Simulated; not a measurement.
**BN on SnS2: bands of a van der Waals stack**

On which sheet do the band edges of BN on SnS2 lie? Spin–orbit coupling is left out of the bands unless a step names it.

Method: DFT, PBE, plane-wave PAW, default files, scalar-relativistic.

### 1. The structure

The cell holds 30 atoms: 9 N, 9 B, 8 S and 4 Sn. Cell: a = 7.428 Å, b = 7.428 Å, c = 20.272 Å, α = 90.0°, β = 90.0°, γ = 120.0°. It derives from BN and SnS2. How the cell was made: stack; lower: SnS2; upper: BN; cells lower: 4; cells upper: 9; strain percent: 1.02. Regions: upper, 18 atoms (9 N and 9 B); lower, 12 atoms (8 S and 4 Sn). Vacuum lies along c.

Coordinates:

```xyz
30
Lattice="7.4284 0.0000 0.0000 -3.7142 6.4332 0.0000 0.0000 0.0000 20.2721" Properties=species:S:1:pos:R:3
N    -1.2381    5.7185   13.2721
N     0.0000    3.5741   13.2721
N     1.2381    5.7185   13.2721
N     1.2381    1.4297   13.2721
N     2.4761    3.5741   13.2721
N     3.7142    5.7185   13.2721
N     3.7142    1.4297   13.2721
N     4.9523    3.5741   13.2721
N     6.1903    1.4297   13.2721
B    -1.2381    4.2886   13.2721
B     0.0000    2.1442   13.2721
B     1.2381    4.2886   13.2721
B    -2.4761    6.4330   13.2721
B     2.4761    2.1442   13.2721
B     3.7142    4.2886   13.2721
B     0.0000    6.4330   13.2721
B     4.9523    2.1442   13.2721
B     2.4761    6.4330   13.2721
S     1.8571    1.0722    9.9221
S     0.0000    4.2888    9.9221
S     5.5713    1.0722    9.9221
S     3.7142    4.2888    9.9221
Sn    0.0000    2.1444    8.4612
Sn   -1.8571    5.3610    8.4612
Sn    3.7142    2.1444    8.4612
Sn    1.8571    5.3610    8.4612
S     0.0000    0.0000    7.0000
S    -1.8571    3.2166    7.0000
S     3.7142    0.0000    7.0000
S     1.8571    3.2166    7.0000
```

### 2. Relaxation

The cut or typed positions aren't at rest, and spectra shift with geometry, so the relaxation comes first. A dipole correction cancels the field between unlike faces. A dispersion term is on, which sets the spacing of the sheets.

input.yaml reads:

```yaml
crystal:
  lattice:
    - [7.428406258, 0.0, 0.0]
    - [-3.714203129, 6.4331885291, 0.0]
    - [0.0, 0.0, 20.272064295]
  atoms:
    - { symbol: "N", position: [0.277782887, 0.888899107, 0.654697228] }
    - { symbol: "N", position: [0.277782887, 0.555565773, 0.654697228] }
    - { symbol: "N", position: [0.61111622, 0.888899107, 0.654697228] }
    - { symbol: "N", position: [0.277782887, 0.22223244, 0.654697228] }
    - { symbol: "N", position: [0.61111622, 0.555565773, 0.654697228] }
    - { symbol: "N", position: [0.944449553, 0.888899107, 0.654697228] }
    - { symbol: "N", position: [0.61111622, 0.22223244, 0.654697228] }
    - { symbol: "N", position: [0.944449553, 0.555565773, 0.654697228] }
    - { symbol: "N", position: [0.944449553, 0.22223244, 0.654697228] }
    - { symbol: B, position: [0.16665045, 0.666634233, 0.654697228] }
    - { symbol: B, position: [0.16665045, 0.3333009, 0.654697228] }
    - { symbol: B, position: [0.499983783, 0.666634233, 0.654697228] }
    - { symbol: B, position: [0.16665045, 0.999967567, 0.654697228] }
    - { symbol: B, position: [0.499983783, 0.3333009, 0.654697228] }
    - { symbol: B, position: [0.833317117, 0.666634233, 0.654697228] }
    - { symbol: B, position: [0.499983783, 0.999967567, 0.654697228] }
    - { symbol: B, position: [0.833317117, 0.3333009, 0.654697228] }
    - { symbol: B, position: [0.833317117, 0.999967567, 0.654697228] }
    - { symbol: S, position: [0.333333334, 0.166666666, 0.489445187] }
    - { symbol: S, position: [0.333333334, 0.666666666, 0.489445187] }
    - { symbol: S, position: [0.833333334, 0.166666666, 0.489445187] }
    - { symbol: S, position: [0.833333334, 0.666666666, 0.489445187] }
    - { symbol: Sn, position: [0.166666666, 0.333333334, 0.417382565] }
    - { symbol: Sn, position: [0.166666666, 0.833333334, 0.417382565] }
    - { symbol: Sn, position: [0.666666667, 0.333333334, 0.417382565] }
    - { symbol: Sn, position: [0.666666667, 0.833333334, 0.417382565] }
    - { symbol: S, position: [0.0, 0.0, 0.345302772] }
    - { symbol: S, position: [0.0, 0.5, 0.345302772] }
    - { symbol: S, position: [0.5, 0.0, 0.345302772] }
    - { symbol: S, position: [0.5, 0.5, 0.345302772] }
kpoints:
  mp_grid: { grid: [3, 3, 1] }
scf:
  occupations: { method: fermi_dirac, width: 0.02 }
  n_extra_bands: 22
hamiltonian:
  xc: pbe
  pseudopotentials: { kind: paw }
  dispersion: d3bj
output:
  forces: true
  write_potential: true
  volumetric_format: []
efield:
  axis: 3
  dipole_correction: true
relax:
  f_tol: 0.03
  max_steps: 45
```

Run with:

```
$ dft run input.yaml --threads 4 --pin off --max-ram 14336MiB --backend cpu --events-out ev --progress --plain --runs-dir out
```

Numbers of over 12 decimals in the logs are rounded to 6 here.

Log:

```text
scf.n_extra_bands = 22 over 88 filled bands (N_el = 176.0): the run solves 110 bands
Engine: dft, aarch64-unknown-linux-gnu
Pseudopotentials: kind: paw
Pseudopotential: N, paw, valence charge 5, recommended cutoff 420 eV (normal), N.paw
Pseudopotential: B, paw, valence charge 3, recommended cutoff 420 eV (normal), B.paw
Pseudopotential: S, paw, valence charge 6, recommended cutoff 420 eV (normal), S.paw
Pseudopotential: Sn, paw, valence charge 14, recommended cutoff 420 eV (normal), Sn.paw
Functional definition: PBE
  parameter kappa = 0.804
  parameter beta = 0.066725
  exchange = pbe_x(kappa = kappa, mu = beta*pi^2/3)
  correlation = pbe_c(beta = beta)
Crystal: 30 atoms, lattice volume = 968.768 Å³
Basis set: ecut = 420 eV, 18895 PW (Γ), exchange–correlation on 100×100×288 points (8 copies of the dense FFT grid, shifted against one another)
Bands: 110, of which v1, the nominal top of the filled ones, is band 88 counted from 1 (87 counted from 0)
Symmetry: 2 space group operations
Space group: Cm (ITA 8), of the structure as read, at distance tolerance 9.9e-5 Å
k-points: 4 of 9 (time reversal used)
Non-local potential: N, projectors of the file, l = 0: 2, l = 1: 2, l = 2: 1
Non-local potential: B, projectors of the file, l = 0: 2, l = 1: 2, l = 2: 1
Non-local potential: S, projectors of the file, l = 0: 2, l = 1: 2, l = 2: 2
Non-local potential: Sn, projectors of the file, l = 0: 2, l = 1: 2, l = 2: 2, l = 3: 2
PAW form: soft (Blöchl's): semilocal exchange-correlation on the pseudo side does not see the compensation charge
PAW one-centre angular grid: N, 110 points (default); XC on 64 Gauss nodes
PAW one-centre angular grid: B, 110 points (default); XC on 64 Gauss nodes
PAW one-centre angular grid: S, 110 points (default); XC on 64 Gauss nodes
PAW one-centre angular grid: Sn, 590 points (default); XC on 64 Gauss nodes
Initial density: superposition of atomic densities (neutral atoms: chi_scale 0, normalization atom), corrected by the library's trained network
Initial wavefunctions: pseudopotential atomic-orbital guess
Functional: x = pbe(κ = 0.804, μ = 0.219515), c = pbe(β = 0.066725)
SCF iter   1: F=—  HF=-36204.427938 eV  |F-HF|=—  |Δ(HF+E_count)|=         —  Δρ=2.07e-3  dr2=2.10e-1  ethr=1.77e-3  p=0.218 e·Å  D=4.08e-2 V/Å  ΔV_dip=-0.83 eV  dr2_dipole=4.75e-4  V_vac-E_F(+/−)=4.88/5.69 eV  ⟨swp⟩=8.5  Hψ=2273  notcnv=0  defer=18
efield: sawtooth ramp at fractional position 0.9500 (placed from the atoms, in the widest stretch of the axis that holds none; the zero of the levels goes with the place), width 0.1000; the density the first Hamiltonian is built on has a dipole p = 0.218 e·Å; the dipole correction subtracts the counter field D = 4.08e-2 V/Å, which shifts the + side's vacuum level by -0.83 eV against the − side's; the planar-averaged density in the ramp window peaks in size at 2.2e-4 e/Å³
preconditioner: auto → Resta (q_TF=auto, 2.053 Å⁻¹)  ε∞=2.2  [insulator: Δε(μ)=1.333 eV  Ē_g=14.504 eV  σ=0.020 eV  W_gap=1.00  n_scr=150 (ndim 8)  ℏωp=15.8 eV  f_vac=0.524  D(μ)=0.00/eV (n_scr^D=0)  ε∞_Penn≈2.2  vacuum switching on, ρ_ref=1.5e-2 e/Å³]
SCF iter   2: F=—  HF=-36204.385281 eV  |F-HF|=—  |Δ(HF+E_count)|=   4.27e-2  Δρ=1.36e-3  dr2=7.58e-2  ethr=1.19e-4  p=0.178 e·Å  D=3.32e-2 V/Å  ΔV_dip=-0.67 eV  dr2_dipole=2.85e-2  V_vac-E_F(+/−)=5.16/5.82 eV  ⟨swp⟩=2.8  Hψ=630  notcnv=0  defer=72
SCF iter   3: F=—  HF=-36204.376335 eV  |F-HF|=—  |Δ(HF+E_count)|=   8.95e-3  Δρ=1.00e-3  dr2=4.70e-2  ethr=4.31e-5  p=0.068 e·Å  D=1.27e-2 V/Å  ΔV_dip=-0.26 eV  dr2_dipole=4.79e-3  V_vac-E_F(+/−)=5.32/5.57 eV  ⟨swp⟩=3.0  Hψ=502  notcnv=0  defer=72
SCF iter   4: F=—  HF=-36204.369295 eV  |F-HF|=—  |Δ(HF+E_count)|=   7.04e-3  Δρ=3.60e-4  dr2=2.91e-3  ethr=2.67e-5  p=0.066 e·Å  D=1.24e-2 V/Å  ΔV_dip=-0.25 eV  dr2_dipole=8.42e-5  V_vac-E_F(+/−)=5.38/5.63 eV  ⟨swp⟩=2.5  Hψ=587  notcnv=0  defer=68
SCF iter   5: F=—  HF=-36204.368855 eV  |F-HF|=—  |Δ(HF+E_count)|=   4.40e-4  Δρ=1.09e-4  dr2=1.13e-4  ethr=1.65e-6  p=0.060 e·Å  D=1.11e-2 V/Å  ΔV_dip=-0.23 eV  dr2_dipole=6.40e-8  V_vac-E_F(+/−)=5.41/5.63 eV  ⟨swp⟩=2.0  Hψ=545  notcnv=0  defer=68
SCF iter   6: F=-36204.368874 eV  HF=-36204.368873 eV  |F-HF|=1.42e-6  |Δ(HF+E_count)|=   1.78e-5  Δρ=3.77e-5  dr2=1.44e-5  ethr=1.28e-8  p=0.059 e·Å  D=1.10e-2 V/Å  ΔV_dip=-0.22 eV  dr2_dipole=1.09e-7  V_vac-E_F(+/−)=5.41/5.63 eV  ⟨swp⟩=11.2  Hψ=4236  notcnv=0
SCF 1 converged in 6 iterations: F = -36204.368874 eV  dr2 = 1.44e-5
  greatest PAW one-centre occupation: 0.993 electrons in one spin orbital (limit 2), on the Sn atom at site 24 (counted from 0), in its partial waves of l = 2
relax step   1: F+E_penalty+E_count = -36204.36887426 eV  Δ(F+E_penalty+E_count) = +0.000e0 eV  max|allowed force component| = 8.212e-2 eV/Å  Δτ_max = 0.0000 Å  (6 SCF iters, dr2 threshold 2.25e-5 eV, accepted)
Initial density: handed on by an earlier stage of this run
Initial wavefunctions: those handed on with the density
iter 1 solved again at ethr=2.78e-5 eV; its pass at ethr=3.10e-3 eV (dr2=4.90e-2 eV) is discarded
SCF iter   1: F=—  HF=-36204.388132 eV  |F-HF|=—  |Δ(HF+E_count)|=         —  Δρ=2.38e-3  dr2=5.48e-2  ethr=2.78e-5  p=0.059 e·Å  D=1.10e-2 V/Å  ΔV_dip=-0.22 eV  dr2_dipole=5.12e-4  V_vac-E_F(+/−)=5.42/5.64 eV  ⟨swp⟩=2.0  Hψ=1439  notcnv=0  defer=68
efield: sawtooth ramp at fractional position 0.9500 (handed on by an earlier solve), width 0.1000; the density the first Hamiltonian is built on has a dipole p = 0.059 e·Å; the dipole correction subtracts the counter field D = 1.10e-2 V/Å, which shifts the + side's vacuum level by -0.22 eV against the − side's; the planar-averaged density in the ramp window peaks in size at 1.6e-6 e/Å³
preconditioner: auto → Resta (q_TF=auto, 2.053 Å⁻¹)  ε∞=2.2  [insulator: Δε(μ)=0.725 eV  Ē_g=14.417 eV  σ=0.020 eV  W_gap=1.00  n_scr=150 (ndim 8)  ℏωp=15.8 eV  f_vac=0.521  D(μ)=0.00/eV (n_scr^D=0)  ε∞_Penn≈2.2  vacuum switching on, ρ_ref=1.5e-2 e/Å³]
SCF iter   2: F=—  HF=-36204.373648 eV  |F-HF|=—  |Δ(HF+E_count)|=   1.45e-2  Δρ=9.56e-4  dr2=6.41e-3  ethr=2.78e-5  p=0.043 e·Å  D=7.98e-3 V/Å  ΔV_dip=-0.16 eV  dr2_dipole=1.48e-4  V_vac-E_F(+/−)=5.48/5.64 eV  ⟨swp⟩=2.0  Hψ=591  notcnv=0  defer=68
SCF iter   3: F=—  HF=-36204.373471 eV  |F-HF|=—  |Δ(HF+E_count)|=   1.77e-4  Δρ=4.76e-4  dr2=6.13e-3  ethr=3.64e-6  p=0.031 e·Å  D=5.85e-3 V/Å  ΔV_dip=-0.12 eV  dr2_dipole=1.80e-3  V_vac-E_F(+/−)=5.47/5.59 eV  ⟨swp⟩=2.0  Hψ=600  notcnv=0  defer=68
[...]
SCF iter   4: F=—  HF=-36204.376657 eV  |F-HF|=—  |Δ(HF+E_count)|=   4.50e-5  Δρ=7.30e-5  dr2=1.04e-4  ethr=2.89e-7  p=0.054 e·Å  D=1.01e-2 V/Å  ΔV_dip=-0.20 eV  dr2_dipole=1.71e-5  V_vac-E_F(+/−)=5.42/5.63 eV  ⟨swp⟩=2.0  Hψ=463  notcnv=0  defer=68
SCF iter   5: F=—  HF=-36204.376650 eV  |F-HF|=—  |Δ(HF+E_count)|=   6.94e-6  Δρ=2.53e-5  dr2=7.88e-6  ethr=5.89e-8  p=0.055 e·Å  D=1.03e-2 V/Å  ΔV_dip=-0.21 eV  dr2_dipole=2.82e-7  V_vac-E_F(+/−)=5.42/5.63 eV  ⟨swp⟩=2.0  Hψ=494  notcnv=0  defer=68
SCF iter   6: F=—  HF=-36204.376446 eV  |F-HF|=—  |Δ(HF+E_count)|=   2.03e-4  Δρ=5.34e-6  dr2=4.57e-7  ethr=4.48e-9  p=0.055 e·Å  D=1.03e-2 V/Å  ΔV_dip=-0.21 eV  dr2_dipole=3.65e-9  V_vac-E_F(+/−)=5.42/5.63 eV  ⟨swp⟩=2.0  Hψ=631  notcnv=0  defer=68
SCF iter   7: F=-36204.376446 eV  HF=-36204.376446 eV  |F-HF|=1.19e-8  |Δ(HF+E_count)|=   5.30e-8  Δρ=1.79e-6  dr2=2.95e-8  ethr=5.68e-11  p=0.055 e·Å  D=1.03e-2 V/Å  ΔV_dip=-0.21 eV  dr2_dipole=7.59e-12  V_vac-E_F(+/−)=5.42/5.63 eV  ⟨swp⟩=9.8  Hψ=3114  notcnv=0
SCF 4 converged in 7 iterations: F = -36204.376446 eV  dr2 = 2.95e-8
relax step   4: F+E_penalty+E_count = -36204.37644632 eV  Δ(F+E_penalty+E_count) = -1.481e-3 eV  max|allowed force component| = 3.191e-3 eV/Å  Δτ_max = 0.0132 Å  (7 SCF iters, accepted)
NSCF: frozen V_eff on 4 k-points
the band table was solved once a step of the walk had ended and its energy, with any forces and stress, was formed, with the checks that follow a solve (2579 applications of the Hamiltonian). They found nothing against the state; the energy, forces and stress were not computed again (output.eigenvalues in the input reference)
WARN: The output density's exchange-correlation potential varies sharply where the density is thin. Do not read a vacuum level from v_tot or v_xc, or from such a field of the output density. On a cell that repeats whose density bears no net charge and no dipole along the vacuum's axis use v_es (v_loc + v_h of the components); under efield.dipole_correction with no amplitude use v_es + v_field, which holds any externa [...]
SCF converged after 7 iterations
Free energy (F): -36204.376446 eV
Harris-Foulkes:  -36204.376446 eV  (|F-HF|=1.19e-8)
Internal energy: -36204.376446 eV  (E = F + TS)
E sigma→0 (E₀):  -36204.376446 eV
Fermi energy:    -0.086161 eV
Dipole field:    D = 0.010263 V/Å  (p = 0.054947 e·Å, saw-weighted, corrected)
Work function:   Φ+ = 5.4246 eV   Φ− = 5.6327 eV
Levels:          The Fermi level and band energies are counted from a zero that moves with the ramp; work functions are not
--- Per-component energies (eV) ---
  E_band       = -1812.858501
  E_kinetic    = 3262.433161
  E_local      = -73485.089698  (includes V_loc(G=0)·N_el)
  E_nonlocal   = 631.210735
  E_hartree    = 35795.733268
  E_xc         = -3129.666519
  E_vxc        = -2105.490011  (∫ρ·V_xc dr)
  E_paw        = -23235.726444  (= ΣΔE_a)
  E_vpaw       = -1706.866632  (= ΣTr[D̂ρ^β])
  E_aug_tail   = 0.000902  (compensation charges beyond the density's cutoff)
  E_efield     = 0.000282  (sawtooth field / dipole correction)
  E_vefield    = -0.528732  (∫n·V_field dr)
  E_ewald      = 23961.746184
  E_disp       = -5.018317  (pairwise vdW)
  E_smearing   = -0.000000  (= −TS)
  E_closure    = -0.000000  (closes the sum)
  Σ components = -36204.376446   (vs F -36204.376446, Δ=0.00e0)
--- Forces (eV/Å), atoms counted from 1 ---
  atom   1  N      0.00142314     0.00071464    -0.00178983
  atom   2  N      0.00000000    -0.00043534     0.00226236
  atom   3  N     -0.00142314     0.00071464    -0.00178983
  atom   4  N     -0.00027710     0.00004931     0.00227242
  atom   5  N      0.00019600    -0.00000426    -0.00030114
  atom   6  N      0.00000000    -0.00033605    -0.00028570
  atom   7  N      0.00000000    -0.00175178    -0.00180063
  atom   8  N     -0.00019600    -0.00000426    -0.00030114
  atom   9  N      0.00027710     0.00004931     0.00227242
  atom  10  B     -0.00050390     0.00074273    -0.00066394
  atom  11  B      0.00000000     0.00011175     0.00173678
  atom  12  B      0.00050390     0.00074273    -0.00066394
  atom  13  B      0.00029160    -0.00064143    -0.00065464
  atom  14  B      0.00079720     0.00023458    -0.00065861
  atom  15  B      0.00000000     0.00011159    -0.00235789
  atom  16  B      0.00000000     0.00011149    -0.00104818
  atom  17  B     -0.00079720     0.00023458    -0.00065861
  atom  18  B     -0.00029160    -0.00064143    -0.00065464
  atom  19  S     -0.00197535     0.00113733     0.00084651
  atom  20  S      0.00000000    -0.00227780     0.00084681
  atom  21  S      0.00197535     0.00113733     0.00084651
  atom  22  S      0.00000000     0.00000338    -0.00247020
  atom  23  Sn     0.00000000     0.00000002     0.00077677
  atom  24  Sn    -0.00229208    -0.00132391     0.00019129
  atom  25  Sn     0.00000000     0.00264727     0.00018651
  atom  26  Sn     0.00229208    -0.00132391     0.00019129
  atom  27  S      0.00000000    -0.00017271     0.00015849
  atom  28  S     -0.00015346     0.00008340     0.00015490
  atom  29  S      0.00000000     0.00000421     0.00319035
  atom  30  S      0.00015346     0.00008340     0.00015490
  max |Σ_I F_I| component: 1.06e-5 eV/Å
--- Band table (eV) ---
  k-point 0: bands = [... 84 lower, -1.4471, -1.4471, -0.4472, -0.4472, 0.2788, 0.2855, 0.2855, 0.9897, ... 18 higher]
  k-point 1: bands = [... 84 lower, -1.4665, -1.3330, -0.9928, -0.9927, 0.7556, 1.1180, 1.1209, 1.5187, ... 18 higher]
  k-point 2: bands = [... 84 lower, -1.4665, -1.3330, -0.9928, -0.9927, 0.7556, 1.1180, 1.1209, 1.5187, ... 18 higher]
  k-point 3: bands = [... 84 lower, -1.5451, -1.2039, -1.1935, -1.1651, 1.3923, 1.4920, 1.5044, 1.5142, ... 18 higher]
--- Relaxed structure (4 steps of the walk, 4 accepted, 0 SCFs on fresh bases) ---
  F+E_penalty+E_count = -36204.37644632 eV   max|allowed force component| = 3.191e-3 eV/Å
  atoms:
    - { symbol: N, position: [0.277741, 0.888862, 0.653526] }
    - { symbol: N, position: [0.277758, 0.555516, 0.656459] }
    - { symbol: N, position: [0.611121, 0.888862, 0.653526] }
    - { symbol: N, position: [0.277758, 0.222226, 0.656459] }
    - { symbol: N, position: [0.611041, 0.555512, 0.654347] }
    - { symbol: N, position: [0.944471, 0.888942, 0.654347] }
    - { symbol: N, position: [0.611121, 0.222242, 0.653526] }
    - { symbol: N, position: [0.944471, 0.555512, 0.654347] }
    - { symbol: N, position: [0.944468, 0.222226, 0.656459] }
    - { symbol: B, position: [0.166686, 0.666590, 0.654694] }
    - { symbol: B, position: [0.166661, 0.333322, 0.656799] }
    - { symbol: B, position: [0.499905, 0.666590, 0.654694] }
    - { symbol: B, position: [0.166686, 1.000078, 0.654694] }
    - { symbol: B, position: [0.499905, 0.333297, 0.654694] }
    - { symbol: B, position: [0.833328, 0.666655, 0.653851] }
    - { symbol: B, position: [0.499994, 0.999989, 0.653395] }
    - { symbol: B, position: [0.833393, 0.333297, 0.654694] }
    - { symbol: B, position: [0.833393, 1.000078, 0.654694] }
    - { symbol: S, position: [0.333644, 0.166356, 0.489609] }
    - { symbol: S, position: [0.333644, 0.667288, 0.489609] }
    - { symbol: S, position: [0.832712, 0.166356, 0.489609] }
    - { symbol: S, position: [0.833333, 0.666667, 0.489525] }
    - { symbol: Sn, position: [0.166667, 0.333334, 0.417588] }
    - { symbol: Sn, position: [0.166774, 0.833387, 0.417271] }
    - { symbol: Sn, position: [0.666613, 0.333226, 0.417270] }
    - { symbol: Sn, position: [0.666613, 0.833387, 0.417271] }
    - { symbol: S, position: [0.000161376, 0.000322753, 0.345088] }
    - { symbol: S, position: [0.000161565, 0.499839, 0.345088] }
    - { symbol: S, position: [0.500000, -1.831296635270713e-8, 0.344851] }
    - { symbol: S, position: [0.499677, 0.499839, 0.345088] }
```

Elapsed: 62 s, on 4 threads of Arm Neoverse V1, shared host; peak memory 2.2 GiB; 3.6 min of CPU time.

The steps of the relaxation:

```tsv
step	energy less that of the first step (eV)	largest force component (eV/Å)
1	0.0000	0.0821
2	-0.0035	0.0673
3	-0.0061	0.0342
4	-0.0076	0.0032
```

Forces are held to the 2 operations that the run works with; a distortion that breaks them can't arise in this run.

The atoms that moved most (Å):

```tsv
atom	dx	dy	dz	length
B11	0.000	0.000	0.043	0.043
N2	0.000	0.000	0.036	0.036
N9	0.000	0.000	0.036	0.036
N4	0.000	0.000	0.036	0.036
B16	0.000	0.000	-0.026	0.026
N3	0.000	0.000	-0.024	0.024
N1	0.000	0.000	-0.024	0.024
N7	0.000	0.000	-0.024	0.024
```

This step gave:

```
free energy                                                         : -36204.3764 eV
Fermi energy                                                        : -0.08616 eV
symmetry operations                                                 : 2
gap on the k-mesh                                                   : 0.7261 eV
ionisation potential, upper face                                    : 5.786 eV
upper vacuum level less the lowest empty level (Kohn–Sham affinity) : 5.060 eV
ionisation potential, lower face                                    : 5.994 eV
```

The relaxation ends 0.3 meV an atom lower, with a largest force component of 0.0032 eV/Å.

[end of part 1 of 4]

[Logs are printed without paths, hosts, clocks, repeated set-up lines and the standing remarks that a program may print on its own settings, such as how far it seeks lower states.]

[Hosts, paths, dates, database ids (printed as entryN), source tags and the programs' standing remarks are cut or masked in the printed files.]

[Maps of the electrostatic potential energy from the program leave out the sawtooth potential of an applied field or a dipole correction, so their vacuum need not be flat; work functions include it.]
